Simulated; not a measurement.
# Y2ScSi6 (Y on 67 % of the Sc sites, one arrangement): spectral function in the small cell's zone, part 3 of 3

How much of the parent's band structure survives the second element in Y2ScSi6 (Y on 67 % of the Sc sites, one arrangement)?

DFT, PBE, plane-wave PAW, default files, scalar-relativistic.

So far. Step 3 (Effective bands): The largest force component on a free atom is 0.010 eV/Å, so the atoms are at rest for these settings too. At the Fermi level the DOS is 9.39 states/eV a cell, and on the broadened curves Si 3p holds 36 % of the total there.

The structure was built from a prototype and need not be the compound's stable phase.

## (4) Before relaxation

The unrelaxed cell shows how much of the result comes from relaxation.

File input.yaml:

```yaml
crystal:
  lattice:
    - [5.668125, 3.2724934946, 0.0]
    - [5.668125, -3.2724934946, -4.03875]
    - [-5.668125, 3.2724934946, -4.03875]
  atoms:
    - { symbol: "Y", position: [0.0, 0.5, 0.5] }
    - { symbol: Sc, position: [0.0, 0.0, 0.0] }
    - { symbol: "Y", position: [0.3333333333, 0.1666666667, 0.8333333333] }
    - { symbol: "Y", position: [0.3333333333, 0.6666666667, 0.3333333333] }
    - { symbol: Sc, position: [0.6666666667, 0.3333333333, 0.6666666667] }
    - { symbol: "Y", position: [0.6666666667, 0.8333333333, 0.1666666667] }
    - { symbol: Si, position: [0.3333333333, 0.25, 0.25] }
    - { symbol: Si, position: [0.3333333333, 0.75, 0.75] }
    - { symbol: Si, position: [0.6666666667, 0.9166666667, 0.5833333333] }
    - { symbol: Si, position: [0.6666666667, 0.4166666667, 0.0833333333] }
    - { symbol: Si, position: [0.0, 0.0833333334, 0.4166666666] }
    - { symbol: Si, position: [0.0, 0.5833333333, 0.9166666667] }
    - { symbol: Si, position: [0.3333333333, 0.0833333333, 0.4166666667] }
    - { symbol: Si, position: [0.3333333333, 0.5833333333, 0.9166666667] }
    - { symbol: Si, position: [0.6666666667, 0.75, 0.75] }
    - { symbol: Si, position: [0.6666666667, 0.25, 0.25] }
    - { symbol: Si, position: [0.0, 0.9166666667, 0.5833333333] }
    - { symbol: Si, position: [0.0, 0.4166666666, 0.0833333333] }
kpoints:
  mp_grid: { grid: [6, 6, 6] }
scf:
  occupations: { method: fermi_dirac, width: 0.05 }
  n_extra_bands: 20
hamiltonian:
  xc: pbe
  pseudopotentials: { kind: paw }
output:
  forces: true
  stress: true
  efg: { contact_densities: true }
  dos:
    projected:
      site_lists:
        Y1: [0, 5]
        Sc2: [1, 4]
        Y3: [2]
        Y4: [3]
        Si7: [6, 7, 10, 11, 12, 13, 14, 15]
        Si9: [8, 9, 16, 17]
    de: 0.05
    e_range: [-30, 12]
    method: { smearing: { sigma: 0.1, scheme: gaussian } }
  eigenstates:
    kpoints:
      - [0.0, 0.0, 0.0]
      - [0.125, 0.0625, -0.0625]
      - [0.25, 0.125, -0.125]
      - [0.375, 0.1875, -0.1875]
      - [0.5, 0.25, -0.25]
      - [-0.375, 0.3125, -0.3125]
      # [... 30 more points ...]
      - [-7.5e-07, -0.375, 0.375]
      - [-1.0e-06, -0.5, -0.5]
    e_range: [-9.0, 4.0]
    unfold: { supercell_matrix: [[2, 1, 0], [1, -1, -1], [-1, 1, -1]] }
```

Launch:

```console
$ dft run input.yaml --threads 4 --pin off --max-ram 12288MiB --backend cpu --events-out ev --progress --plain --runs-dir out
```

Run time: 47 s. Hardware: 4 threads of Arm Neoverse V1, shared host; peak memory 1.4 GiB.

This step gave:

| Property | Result |
| --- | --- |
| free energy | -27301.5969 eV |
| energy at zero smearing | -27301.5580 eV |
| smearing term TS | 0.07772 eV |
| Fermi energy | 12.36 eV |
| pressure | 16.27 GPa |
| DOS at the Fermi level | 9.506 states/eV/cell |

A(k,E), total over k along the path and E. Zero: Fermi level.

Ten even steps from '0' (0.01 eV⁻¹) to '9' (3.65 eV⁻¹), each cell a mean:
```
333334541112233347100132433222
677423332111215752313533421231
555652123200223441455213200022
541364203411276754393243000121
333323201343532247525621000100
001000112022200002611251222200
000000010004100002363553211000
000000040021210001025212000000
122100002120023211000001100000
321321112400001220001000200000
110123213221000111267400020001
854333330013334686621320012356
444321100000014543000032004531
011123200000022101000012222000
010000110000211001100011253200
002000000001101000200001200220
000000020002020000010004100023
000200001020100000021132000000
000000002310100000002200200000
000110000001100000000000010000
000010000002000000000000011000
000010000020000000000000003310
```
Columns: k along the path (Å⁻¹) from 0 to 4.91 (not evenly spaced); rows upwards: E (eV) from -8.7 to 2.68.

Peaks of A(k,E) at the labelled points: for each region the eleven nearest the zero at most, each over 6 % of that point's highest, and the highest may be left out; weight and spread sum the levels within three half widths or 0.3 eV, so near peaks share levels. Peaks of the spectral function:

```
point  weight on  E (eV)  A (1/eV)  weight near the peak  rms spread of levels (eV)
    Γ      total    -3.4     5.247                 2.986                      0.096
    Γ      total   -2.04     2.189                 0.995                       0.03
    Γ      total    0.38     2.366                  1.09                      0.093
    Γ      total    1.16       4.3                 2.061                      0.103
    Γ      total    2.02     3.739                 1.728                      0.075
    Γ      total    2.68     1.995                 1.447                      0.237
    M      total    -4.3     2.173                 0.989                          0
    M      total   -3.34     2.305                 1.009                      0.016
    M      total   -2.74     2.237                  0.98                      0.001
    M      total    0.38     2.355                 1.068                      0.027
    M      total    1.02      2.16                 0.955                      0.053
    M      total    2.26     2.254                 1.864                      0.239
    M      total    2.68     2.494                   2.5                      0.287
    K      total      -7     2.108                 0.994                      0.008
    K      total   -2.32     3.685                 1.981                       0.06
    K      total     0.8     3.556                   1.9                       0.08
    K      total    1.34     1.624                 0.994                      0.128
    K      total     1.5     1.585                 0.994                      0.128
    K      total     2.4      0.42                 0.257                        0.2
    A      total    -6.8      2.12                 0.994                      0.003
    A      total   -2.68     4.308                 2.006                      0.003
    A      total   -1.02     4.243                 1.962                      0.016
    A      total    0.48     4.067                 1.901                      0.028
    A      total    1.56     2.544                 1.828                      0.171
    A      total    1.88     2.141                 1.847                      0.182
    L      total   -8.46     2.112                 0.993                          0
    L      total    -4.9     2.016                 0.997                      0.054
    L      total   -3.68     3.714                 1.984                      0.083
    L      total   -0.34     2.119                 0.987                          0
    L      total    2.28      1.42                 1.048                      0.226
    L      total    2.68     1.232                 1.245                      0.293
    H      total   -5.88     1.699                  0.99                      0.075
    H      total    -3.4     2.781                 1.973                      0.114
    H      total   -3.22     2.788                 1.973                      0.114
    H      total    0.92     0.978                 0.829                      0.233
    H      total    1.32      1.18                 1.001                      0.245
    H      total    2.24     0.694                 0.276                      0.185
```

Maxima picked by a test of local sharpness, so broad peaks and shoulders can be missing; peaks within 0.45 eV of a curve's cut are left out. Valence peaks, by row, the first 40 of 47 rows:

```
photon energy (eV)  binding energy (eV)  height (% of the maximum within 13 eV)  main shell  its share (%)
              21.2                 10.7                                   16.82        Y 4d           69.6
              21.2                 8.65                                   13.94        Y 4d           64.8
              21.2                  7.6                                   10.77        Y 4d          65.43
              21.2                  6.3                                    14.5        Y 4d          63.75
              21.2                  4.9                                    30.5        Y 4d          64.54
              21.2                 3.35                                   69.23        Y 4d           68.5
              21.2                  2.6                                   64.09        Y 4d          75.47
              21.2                  2.2                                   77.27        Y 4d          74.47
              21.2                  1.6                                     100        Y 4d          72.16
              21.2                 0.55                                   65.59        Y 4d          64.72
              21.2                 0.15                                   91.35        Y 4d          64.36
              40.8                22.55                                   356.7        Y 4p          99.23
              40.8                10.75                                   25.82       Si 3s          46.03
              40.8                 8.65                                   21.46       Si 3s          34.42
              40.8                  7.6                                   15.85       Si 3p          33.37
              40.8                  4.9                                    40.2       Si 3p          51.83
              40.8                 3.35                                      75       Sc 3d          41.98
              40.8                  2.6                                   56.72       Sc 3d          48.98
              40.8                  2.1                                   69.56       Sc 3d          56.26
              40.8                 1.55                                   92.12       Sc 3d          60.29
              40.8                 0.55                                   72.61       Sc 3d          57.55
              40.8                 0.15                                     100       Sc 3d           60.8
              1487                 28.5                                   605.6       Sc 3p          98.55
              1487                22.55                                    1932        Y 4p          99.52
              1487                10.75                                   91.92       Si 3s          78.74
              1487                 8.65                                   64.18       Si 3s           70.1
              1487                  7.6                                   43.08       Si 3s          65.55
              1487                 6.35                                   42.52       Si 3s           42.7
              1487                 4.95                                   60.24       Si 3p          46.96
              1487                  3.4                                   77.02        Y 4d          45.63
              1487                  2.6                                   57.37        Y 4d          63.84
              1487                 2.25                                   66.02        Y 4d          66.28
              1487                  1.6                                   78.06        Y 4d             70
              1487                 0.15                                     100        Y 4d          44.51
              9252                 28.5                                   258.1       Sc 3p          95.82
              9252                22.55                                    2466        Y 4p          99.75
              9252                 11.6                                   91.82       Si 3s          86.23
              9252                 10.8                                     100       Si 3s          90.14
              9252                 8.65                                   63.81       Si 3s          87.83
              9252                  7.6                                   40.72       Si 3s          86.38
```

Spectra as before, but with a recipe of its own (widths, and in some runs the light), which changes peak heights and what is resolved: Gaussian 0.15 eV, Lorentzian 0.05 eV plus 0.03 times the binding energy, unpolarised light, analyser at 54.7°, Fermi edge at 300 K; some photon energies differ too.

Levels are drawn here with a half width of 0.15 eV, so heights of A(k,E) don't compare between steps with other widths.

Side by side:

```
                               quantity  this run  base run  difference
DOS at the Fermi level (states/eV/cell)    9.5062    9.3901       0.116
```

## (5) Another try

In this try the input is made faulty on purpose, to show what that does.

This step: DFT, PBE, plane-wave PAW, default files, scalar-relativistic; changed: crystal.atoms[0].spin = 2.0, scf.max_iter = 60.

File input.yaml:

```yaml
crystal:
  lattice:
    - [5.668125, 3.2724934946, 0.0]
    - [5.668125, -3.2724934946, -4.03875]
    - [-5.668125, 3.2724934946, -4.03875]
  atoms:
    - { symbol: "Y", position: [-0.0014768836, 0.5014768836, 0.4985231164], spin: 2.0 }
    - { symbol: Sc, position: [0.0009325328, -0.0009325328, 0.0009325328] }
    - { symbol: "Y", position: [0.3333333333, 0.1666666667, 0.8333333333] }
    - { symbol: "Y", position: [0.3333333333, 0.6666666667, 0.3333333333] }
    - { symbol: Sc, position: [0.6657341339, 0.3342658661, 0.6657341339] }
    - { symbol: "Y", position: [0.6681435502, 0.8318564498, 0.1681435502] }
    - { symbol: Si, position: [0.3332187887, 0.251673078, 0.2522075749] }
    - { symbol: Si, position: [0.3332187887, 0.7477924251, 0.748326922] }
    - { symbol: Si, position: [0.6674395737, 0.9282487667, 0.5949154334] }
    - { symbol: Si, position: [0.6674395737, 0.4050845666, 0.0717512333] }
    - { symbol: Si, position: [-0.0006490416, 0.0816602554, 0.4144590917] }
    - { symbol: Si, position: [-0.0006490416, 0.5855409083, 0.9183397446] }
    - { symbol: Si, position: [0.333447878, 0.0816602554, 0.4144590917] }
    - { symbol: Si, position: [0.333447878, 0.5855409083, 0.9183397446] }
    - { symbol: Si, position: [0.6673157083, 0.7477924251, 0.748326922] }
    - { symbol: Si, position: [0.6673157083, 0.251673078, 0.2522075749] }
    - { symbol: Si, position: [-0.0007729071, 0.9282487667, 0.5949154334] }
    - { symbol: Si, position: [-0.0007729071, 0.4050845666, 0.0717512333] }
kpoints:
  mp_grid: { grid: [6, 6, 6] }
scf:
  occupations: { method: fermi_dirac, width: 0.05 }
  n_extra_bands: 20
  max_iter: 60
hamiltonian:
  xc: pbe
  pseudopotentials: { kind: paw }
output:
  forces: true
  stress: true
  eigenstates:
    kpoints:
      - [0.0, 0.0, 0.0]
      - [0.25, 0.125, -0.125]
      - [0.5, 0.25, -0.25]
      - [-0.25, 0.375, -0.375]
      - [0.0, 0.5, -0.5]
      - [-5.0e-07, 0.25, -0.25]
      # [... 10 more points ...]
      - [-5.0e-07, -0.25, 0.25]
      - [-1.0e-06, -0.5, -0.5]
    e_range: [-9.0, 4.0]
    unfold: { supercell_matrix: [[2, 1, 0], [1, -1, -1], [-1, 1, -1]] }
```

It took 0.03 s on 4 threads; peak memory 0.031 GiB.

The run ended with an error.

The program's message: “Error: inconsistent input (magnetization.spin_polarized): false but per-atom `spin:`, `per_species`, `initial_magnetization`, `magnetic_field`, or `spin_locking` is set”

The change that led to it: crystal.atoms[0].spin = 2.0.

## (6) Outcome

| Item | Value |
| --- | --- |
| least gap of the main run, on its meshes and path | under 0.05 eV or none |
| weight of the stored levels near the edges (6 eV each way at most) held by levels of under half a state | 20 %, in 12.2 levels a point |
| strongest listed peak within 13 eV of the zero, at 1486.7 eV | 10.9 eV binding, mostly Si 3s |
| strongest listed peak within 13 eV of the zero, at 21.2 eV | 1.6 eV binding, mostly Y 4d |
| Sc 3d centre of the filled part | -2.81 eV (2.1 states an atom) |

What this shows: In Y2ScSi6 (Y on 67 % of the Sc sites, one arrangement), 66 % of the unfolded weight of the stored levels near the edges (6 eV each way at most) lies in levels of weight 0.8 or more, which follow one band of the small cell, and 20 % in levels under 0.5; close or degenerate levels can share a band's weight without a visible splitting, and the cell has no clear gap on its mesh. At 21.2 eV the valence spectrum has its highest listed peaks within 10.8 eV at 0.2 eV (Y 4d), 1.6 eV (Y 4d) and 3.2 eV (Y 4d). At 1486.7 eV the valence spectrum has its highest listed peaks within 13 eV at 0.3 eV (mixed, Si 3s leading), 1.6 eV (Y 4d), 3.5 eV (mixed, Y 4d leading), 8.7 eV (Si 3s) and 10.9 eV (Si 3s), and the deeper Y 4p line at 22.6 eV is higher still (without the spin–orbit splitting that a measurement shows). The shell named is the one with most of the intensity, cross sections included, not always the one with most states there. Point labels of the unfolded spectra are those of the small cell's ideal zone; band tables of other cells use their own zones, and a strained cell shifts the points a little. One cell of 18 atoms and one direction of each star were sampled; over many such cells the split levels would merge into broadened bands.

[Logs are printed without paths, hosts, clocks, repeated set-up lines and the standing remarks that a program may print on its own settings, such as how far it seeks lower states.]

[Hosts, paths, dates, database ids (printed as entryN), source tags and the programs' standing remarks are cut or masked in the printed files.]

[Maps of the electrostatic potential energy from the program leave out the sawtooth potential of an applied field or a dipole correction, so their vacuum need not be flat; work functions include it.]
